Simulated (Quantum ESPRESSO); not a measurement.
# The valence band of H2CClF as photoemission sees it, part 2 of 12

Aim: the valence spectrum of H2CClF from He I to hard X-rays, and which orbitals make each feature.

Quantum ESPRESSO 7.5; DFT, PBEsol, plane waves, ultrasoft GBRV pseudopotentials, scalar-relativistic (the session's first sound run).

So far. Step 2 (The base run: self-consistent run): At this level the gap is 5.93 eV on the k-mesh of the self-consistent run, which can miss the band edges.

### Step 3. The base run: levels for the DOS

The levels for the density of states are solved on the fixed potential, without another SCF cycle.

Contents of nscf.in:

```
&control
  calculation = 'nscf'
  prefix = 'pes'
  outdir = './tmp'
  pseudo_dir = './pp'
  verbosity = 'high'
/
&system
  ibrav = 0
  nat = 10
  ntyp = 4
  ecutwfc = 40.0
  ecutrho = 200.0
  occupations = 'smearing'
  nbnd = 44
  smearing = 'fd'
  degauss = 0.00147
/
&electrons
  conv_thr = 6e-08
  mixing_beta = 0.5
  electron_maxstep = 120
  diago_full_acc = .true.
/
ATOMIC_SPECIES
Cl 35.4500 cl_pbesol_v1.4.uspp.F.UPF
F 18.9984 f_pbesol_v1.4.uspp.F.UPF
C 12.0110 c_pbesol_v1.2.uspp.F.UPF
H 1.0080 h_pbesol_v1.4.uspp.F.UPF
CELL_PARAMETERS angstrom
 5.020600000 0.000000000 0.000000000
 0.000000000 4.147700000 0.000000000
 -2.114318825 0.000000000 6.428846371
ATOMIC_POSITIONS crystal
Cl 0.830100000 0.506100000 0.633900000
Cl 0.169900000 0.006100000 0.366100000
F 0.737200000 0.457500000 0.986000000
F 0.262800000 0.957500000 0.014000000
C 0.649400000 0.639800000 0.808400000
C 0.350600000 0.139800000 0.191600000
H 0.428000000 0.606000000 0.735000000
H 0.572000000 0.106000000 0.265000000
H 0.708000000 0.891100000 0.850000000
H 0.292000000 0.391100000 0.150000000
K_POINTS automatic
8 8 6 0 0 0
```

Command:

```
$ OMP_NUM_THREADS=1 mpirun -n 4 pw.x -nk 4 -in nscf.in > nscf.out
```

Output:

```text
[banner, memory and clock lines left out]
Program PWSCF v.7.5 starts

          URL

     Atomic positions and unit cell read from directory:
     ./tmp/pes.save/

     Message from routine setup:
     using ibrav=0 with symmetry is DISCOURAGED, use correct ibrav instead

     G-vector sticks info

     bravais-lattice index     =            0
     lattice parameter (alat)  =       9.4876  a.u.
     unit-cell volume          =     903.4260 (a.u.)^3
     number of atoms/cell      =           10
     number of atomic types    =            4
     number of electrons       =        40.00
     number of Kohn-Sham states=           44
     kinetic-energy cutoff     =      40.0000  Ry
     charge density cutoff     =     200.0000  Ry
     Exchange-correlation= SLA  PW   PSX  PSC
                           (   1   4  10   8   0   0   0)

     celldm(1)=   9.487559  celldm(2)=   0.000000  celldm(3)=   0.000000
     celldm(4)=   0.000000  celldm(5)=   0.000000  celldm(6)=   0.000000

     crystal axes: (cart. coord. in units of alat)
               a(1) = (   1.000000   0.000000   0.000000 )
               a(2) = (   0.000000   0.826136   0.000000 )
               a(3) = (  -0.421129   0.000000   1.280494 )

     reciprocal axes: (cart. coord. in units 2 pi/alat)
               b(1) = (  1.000000 -0.000000  0.328880 )
               b(2) = (  0.000000  1.210454 -0.000000 )
               b(3) = (  0.000000  0.000000  0.780949 )

     PseudoPot. # 1 for Cl read from file:
     ./pp/cl_pbesol_v1.4.uspp.F.UPF
     Pseudo is Ultrasoft + core correction, Zval =  7.0
     Generated by new atomic code, or converted to UPF format
     Using radial grid of  909 points,  6 beta functions with:
                l(1) =   0
                l(2) =   0
                l(3) =   1
                l(4) =   1
                l(5) =   2
                l(6) =   2
     Q(r) pseudized with  8 coefficients,  rinner =    1.300   1.300   1.300
                                                       1.300   1.300

     PseudoPot. # 2 for F  read from file:
     ./pp/f_pbesol_v1.4.uspp.F.UPF
     Pseudo is Ultrasoft, Zval =  7.0
     Generated by new atomic code, or converted to UPF format
     Using radial grid of  799 points,  4 beta functions with:
                l(1) =   0
                l(2) =   0
                l(3) =   1
                l(4) =   1
     Q(r) pseudized with  8 coefficients,  rinner =    0.950   0.950   0.950

     PseudoPot. # 3 for C  read from file:
     ./pp/c_pbesol_v1.2.uspp.F.UPF
     Pseudo is Ultrasoft + core correction, Zval =  4.0
     Generated by new atomic code, or converted to UPF format
     Using radial grid of  721 points,  4 beta functions with:
                l(1) =   0
                l(2) =   0
                l(3) =   1
                l(4) =   1
     Q(r) pseudized with  8 coefficients,  rinner =    1.100   1.100   1.100

     PseudoPot. # 4 for H  read from file:
     ./pp/h_pbesol_v1.4.uspp.F.UPF
     Pseudo is Ultrasoft, Zval =  1.0
     Generated by new atomic code, or converted to UPF format
     Using radial grid of  615 points,  2 beta functions with:
                l(1) =   0
                l(2) =   0
     Q(r) pseudized with  8 coefficients,  rinner =    0.700

     atomic species   valence    mass     pseudopotential
     Cl                7.00    35.45000     Cl( 1.00)
     F                 7.00    18.99840     F ( 1.00)
     C                 4.00    12.01100     C ( 1.00)
     H                 1.00     1.00800     H ( 1.00)

      2 Sym. Ops. (no inversion) found ( 1 have fractional translation)

                                    s                        frac. trans.

      isym =  1     identity

 cryst.   s( 1) = (     1          0          0      )
                  (     0          1          0      )
                  (     0          0          1      )

 cart.    s( 1) = (  1.0000000  0.0000000 -0.0000000 )
                  (  0.0000000  1.0000000  0.0000000 )
                  (  0.0000000  0.0000000  1.0000000 )

      isym =  2     180 deg rotation - cart. axis [0,1,0]

 cryst.   s( 2) = (    -1          0          0      )    f =(  0.0000000 )
                  (     0          1          0      )       (  0.5000000 )
                  (     0          0         -1      )       (  0.0000000 )

 cart.    s( 2) = ( -1.0000000  0.0000000  0.0000000 )    f =(  0.0000000 )
                  (  0.0000000  1.0000000  0.0000000 )       (  0.4130682 )
                  (  0.0000000  0.0000000 -1.0000000 )       (  0.0000000 )

   Cartesian axes

     site n.     atom                  positions (alat units)
         1        Cl     tau(   1) = (   0.5631465   0.4181076   0.8117049  )
         2        Cl     tau(   2) = (   0.0157248   0.0050394   0.4687887  )
         3        F      tau(   3) = (   0.3219671   0.3779574   1.2625667  )
         4        F      tau(   4) = (   0.2569042   0.7910255   0.0179269  )
         5        C      tau(   5) = (   0.3089595   0.5285620   1.0351511  )
         6        C      tau(   6) = (   0.2699117   0.1154939   0.2453426  )
         7        H      tau(   7) = (   0.1184704   0.5006386   0.9411628  )
         8        H      tau(   8) = (   0.4604009   0.0875704   0.3393308  )
         9        H      tau(   9) = (   0.3500406   0.7361701   1.0884196  )
        10        H      tau(  10) = (   0.2288307   0.3231019   0.1920740  )

   Crystallographic axes

     site n.     atom                  positions (cryst. coord.)
         1        Cl     tau(   1) = (  0.8301000  0.5061000  0.6339000  )
         2        Cl     tau(   2) = (  0.1699000  0.0061000  0.3661000  )
         3        F      tau(   3) = (  0.7372000  0.4575000  0.9860000  )
         4        F      tau(   4) = (  0.2628000  0.9575000  0.0140000  )
         5        C      tau(   5) = (  0.6494000  0.6398000  0.8084000  )
         6        C      tau(   6) = (  0.3506000  0.1398000  0.1916000  )
         7        H      tau(   7) = (  0.4280000  0.6060000  0.7350000  )
         8        H      tau(   8) = (  0.5720000  0.1060000  0.2650000  )
         9        H      tau(   9) = (  0.7080000  0.8911000  0.8500000  )
        10        H      tau(  10) = (  0.2920000  0.3911000  0.1500000  )

     number of k points=   130  Fermi-Dirac smearing, width (Ry)=  0.0015
                       cart. coord. in units 2pi/alat
        k(    1) = (   0.0000000   0.0000000   0.0000000), wk =   0.0052083
        k(    2) = (   0.0000000   0.0000000   0.1301581), wk =   0.0104167
        k(    3) = (   0.0000000   0.0000000   0.2603163), wk =   0.0104167
        k(    4) = (   0.0000000   0.0000000  -0.3904744), wk =   0.0052083
[...]
1.0000   1.0000   1.0000   1.0000   1.0000   1.0000   1.0000   1.0000
[...]
0.0000   0.0000   0.0000   0.0000

          k = 0.0000 0.0000 0.2603 (  3881 PWs)   bands (ev):

[...]
15.6793  16.1206  16.9507  17.0487

     occupation numbers
[...]
0.0000   0.0000   0.0000   0.0000

          k = 0.0000 0.0000-0.3905 (  3862 PWs)   bands (ev):

[...]
15.8705  16.3048  16.6218  17.4261

     occupation numbers
[...]
0.0000   0.0000   0.0000   0.0000

          k = 0.0000 0.1513 0.0000 (  3860 PWs)   bands (ev):

[...]
15.7257  15.7630  16.6078  16.6434

     occupation numbers
[...]
0.0000   0.0000   0.0000   0.0000

          k = 0.0000 0.1513 0.1302 (  3866 PWs)   bands (ev):

[...]
15.7076  16.0860  16.5772  17.0351

     occupation numbers
[...]
0.0000   0.0000   0.0000   0.0000

          k = 0.0000 0.1513 0.2603 (  3862 PWs)   bands (ev):

[...]
15.9375  16.2490  16.7026  17.2604

     occupation numbers
[...]
0.0000   0.0000   0.0000   0.0000

          k = 0.0000 0.1513-0.3905 (  3854 PWs)   bands (ev):

[...]
16.1064  16.2697  16.5965  17.7082

     occupation numbers
[...]
0.0000   0.0000   0.0000   0.0000

          k = 0.0000 0.3026 0.0000 (  3864 PWs)   bands (ev):

[...]
occupation numbers
[...]
k = 0.0000 0.3026 0.1302 (  3858 PWs)   bands (ev):

[...]
occupation numbers
[...]
k = 0.0000 0.3026 0.2603 (  3857 PWs)   bands (ev):

[...]
occupation numbers
[...]
k = 0.0000 0.3026-0.3905 (  3864 PWs)   bands (ev):

[...]
occupation numbers
[...]
k = 0.0000 0.4539 0.0000 (  3872 PWs)   bands (ev):

[...]
occupation numbers
[...]
k = 0.0000 0.4539 0.1302 (  3868 PWs)   bands (ev):

[...]
occupation numbers
[...]
k = 0.0000 0.4539 0.2603 (  3863 PWs)   bands (ev):

[...]
occupation numbers
[...]
k = 0.0000 0.4539-0.3905 (  3864 PWs)   bands (ev):

[...]
occupation numbers
[...]
k = 0.0000-0.6052 0.0000 (  3876 PWs)   bands (ev):

[...]
k = 0.0000-0.6052 0.1302 (  3862 PWs)   bands (ev):

[...]
k = 0.0000-0.6052 0.2603 (  3858 PWs)   bands (ev):

[...]
k = 0.0000-0.6052-0.3905 (  3872 PWs)   bands (ev):

[...]
k = 0.1250 0.0000 0.0411 (  3860 PWs)   bands (ev):

[...]
k = 0.1250 0.0000 0.1713 (  3862 PWs)   bands (ev):

[...]
k = 0.1250 0.0000 0.3014 (  3861 PWs)   bands (ev):

[...]
k = 0.1250 0.0000-0.3494 (  3862 PWs)   bands (ev):

[...]
k = 0.1250 0.0000-0.2192 (  3880 PWs)   bands (ev):

[...]
k = 0.1250 0.0000-0.0890 (  3866 PWs)   bands (ev):

[...]
k = 0.1250 0.1513 0.0411 (  3858 PWs)   bands (ev):

[...]
k = 0.1250 0.1513-0.3494 (  3862 PWs)   bands (ev):

[...]
k = 0.1250 0.1513-0.2192 (  3868 PWs)   bands (ev):

[...]
k = 0.1250 0.1513-0.0890 (  3860 PWs)   bands (ev):

[...]
k = 0.1250 0.3026-0.3494 (  3864 PWs)   bands (ev):

[...]
k = 0.1250 0.3026-0.2192 (  3862 PWs)   bands (ev):

[...]
k = 0.1250 0.3026-0.0890 (  3860 PWs)   bands (ev):

[...]
k = 0.1250 0.4539-0.3494 (  3871 PWs)   bands (ev):

[...]
k = 0.1250 0.4539-0.2192 (  3866 PWs)   bands (ev):

[...]
k = 0.1250 0.4539-0.0890 (  3875 PWs)   bands (ev):

[...]
k = 0.1250-0.6052 0.0411 (  3870 PWs)   bands (ev):

[...]
k = 0.1250-0.6052 0.1713 (  3860 PWs)   bands (ev):

[...]
k = 0.1250-0.6052 0.3014 (  3858 PWs)   bands (ev):

[...]
k = 0.1250-0.6052-0.3494 (  3868 PWs)   bands (ev):

[...]
k = 0.1250-0.6052-0.2192 (  3862 PWs)   bands (ev):

[...]
k = 0.1250-0.6052-0.0890 (  3866 PWs)   bands (ev):

[...]
k = 0.2500 0.4539-0.0479 (  3863 PWs)   bands (ev):

[...]
k = 0.2500-0.6052 0.0822 (  3870 PWs)   bands (ev):

[...]
k = 0.2500-0.6052 0.2124 (  3890 PWs)   bands (ev):

[...]
k = 0.2500-0.6052 0.3425 (  3866 PWs)   bands (ev):

[...]
k = 0.2500-0.6052-0.3083 (  3870 PWs)   bands (ev):

[...]
k = 0.2500-0.6052-0.1781 (  3860 PWs)   bands (ev):

[...]
k = 0.2500-0.6052-0.0479 (  3880 PWs)   bands (ev):

[...]
k = 0.3750 0.0000 0.2535 (  3821 PWs)   bands (ev):

[...]
k = 0.3750 0.0000 0.3836 (  3847 PWs)   bands (ev):

[...]
k = 0.3750 0.0000-0.2671 (  3850 PWs)   bands (ev):

[...]
k = 0.3750 0.0000-0.1370 (  3865 PWs)   bands (ev):

[...]
k = 0.3750 0.0000-0.0068 (  3853 PWs)   bands (ev):

[...]
k = 0.3750 0.1513 0.1233 (  3837 PWs)   bands (ev):

[...]
k = 0.3750 0.1513 0.2535 (  3836 PWs)   bands (ev):

[...]
occupation numbers
[...]
k = 0.3750 0.1513 0.3836 (  3846 PWs)   bands (ev):

[...]
occupation numbers
[...]
k = 0.3750 0.1513-0.2671 (  3854 PWs)   bands (ev):

[...]
occupation numbers
[...]
k = 0.3750 0.1513-0.1370 (  3855 PWs)   bands (ev):

[...]
occupation numbers
[...]
k = 0.3750 0.1513-0.0068 (  3852 PWs)   bands (ev):

[...]
16.0557  16.4390  16.9284  17.3189

     occupation numbers
[...]
0.0000   0.0000   0.0000   0.0000

          k = 0.3750 0.3026 0.1233 (  3862 PWs)   bands (ev):

[...]
16.0038  16.4130  17.1612  17.4437

     occupation numbers
[...]
0.0000   0.0000   0.0000   0.0000

          k = 0.3750 0.3026 0.2535 (  3863 PWs)   bands (ev):

[...]
16.1148  16.3787  17.0738  17.3260

     occupation numbers
[...]
0.0000   0.0000   0.0000   0.0000

          k = 0.3750 0.3026 0.3836 (  3868 PWs)   bands (ev):

[...]
15.9724  16.4256  16.9054  17.3589

     occupation numbers
     1.0000   1.0000   1.0000   1.0000   1.0000   1.0000   1.0000   1.0000
     1.0000   1.0000   1.0000   1.0000   1.0000   1.0000   1.0000   1.0000
     1.0000   1.0000   1.0000   1.0000   0.0000   0.0000   0.0000   0.0000
     0.0000   0.0000   0.0000   0.0000   0.0000   0.0000   0.0000   0.0000
     0.0000   0.0000   0.0000   0.0000   0.0000   0.0000   0.0000   0.0000
     0.0000   0.0000   0.0000   0.0000

          k = 0.3750 0.3026-0.2671 (  3867 PWs)   bands (ev):

   -24.3833 -24.3492 -15.1363 -15.0515 -10.4842 -10.4025  -6.7525  -6.6109
    -6.3216  -6.2228  -5.6434  -5.4426  -2.8453  -2.7621  -2.5879  -2.5134
    -1.5687  -1.2866  -0.7747  -0.7537   5.5083   6.0077   6.9705   7.4
```

Run time: 99 s. Hardware: 4 MPI ranks of Arm Neoverse V1, shared host; 6.6 min of CPU time.

Numbers from this step:

- Fermi energy: 1.966 eV

(Part 2 of 12 ends here.)

[Logs are printed without paths, hosts, clocks, repeated set-up lines and the standing remarks that a program may print on its own settings, such as how far it seeks lower states.]

[Hosts, paths, dates, database ids (printed as entryN), source tags and the programs' standing remarks are cut or masked in the printed files.]

[Maps of the electrostatic potential energy from the unnamed code leave out the sawtooth potential of an applied field or a dipole correction, so their vacuum need not be flat; work functions include it.]

[Peak lists hold at most the 14 tallest peaks of each spectrum; further lines can be left out.]
